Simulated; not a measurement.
## H-capped C nanocrystal (octahedron) (26 atoms): a short ab initio trajectory

The cell holds 26 atoms: 10 C and 16 H. Its edges and angles: a = 13.826 Å, b = 13.826 Å, c = 13.826 Å, α = 90.0°, β = 90.0°, γ = 90.0°. It derives from C (diamond-structure). octahedron of size parameter 4.7 A cut from diamond-structure C (a = 3.567 A), atoms with fewer than two neighbours dropped, broken bonds capped with H, 9 A of vacuum; minimised with a classical potential. Regions: crystal, 10 atoms (10 C); hydrogen, 16 atoms (16 H). Vacuum lies along a, b and c.

```yaml
method: Kohn-Sham DFT, PBE+D3(BJ), PAW (set soft_2), plane waves
program: unnamed code
settings_of_one_run: cutoff 420 eV, 1×1×1 k-mesh, Gaussian occupations, smearing width 0.05 eV
cost: 3 runs, 8.4 min in all on 4 threads of Arm Neoverse V1, shared host (the runs of this entry)
notes: The program’s warnings: xc potential rough in thin density. The run spans 0.10 ps, too short for its means to be equilibrium values. Between filled and empty levels lie 5.36 eV (at Γ alone); a semilocal functional tends to put such gaps too low. The name gives the shape as built, which the classical minimisation can have changed.
mean_temperature_second_half: 354.8 K
temperature_swing_second_half: 39.66 K
slope_of_the_conserved_energy_against_time_by_least_squares: 0.7135 meV/atom/ps
free_energy_per_atom: -106.4173 eV/atom
r_m_s_force_component: 1.002 eV/Å
spacing_of_highest_filled_and_lowest_empty_level: 5.362 eV
wall_time_of_the_3_dft_runs: 8.4 min
```

Over the second half of 100 fs the temperature averages 355 K with swings of 40 K r.m.s. The conserved energy stays within 0.40 meV/atom, peak to peak. The mean temperature of 355 K lies well off the 600 K of the input, so the thermostat hasn't yet brought the run to equilibrium.

[Logs are printed without paths, hosts, clocks, repeated set-up lines and the standing remarks that a program may print on its own settings, such as how far it seeks lower states.]

[Hosts, paths, dates, database ids (printed as entryN), source tags and the programs' standing remarks are cut or masked in the printed files.]
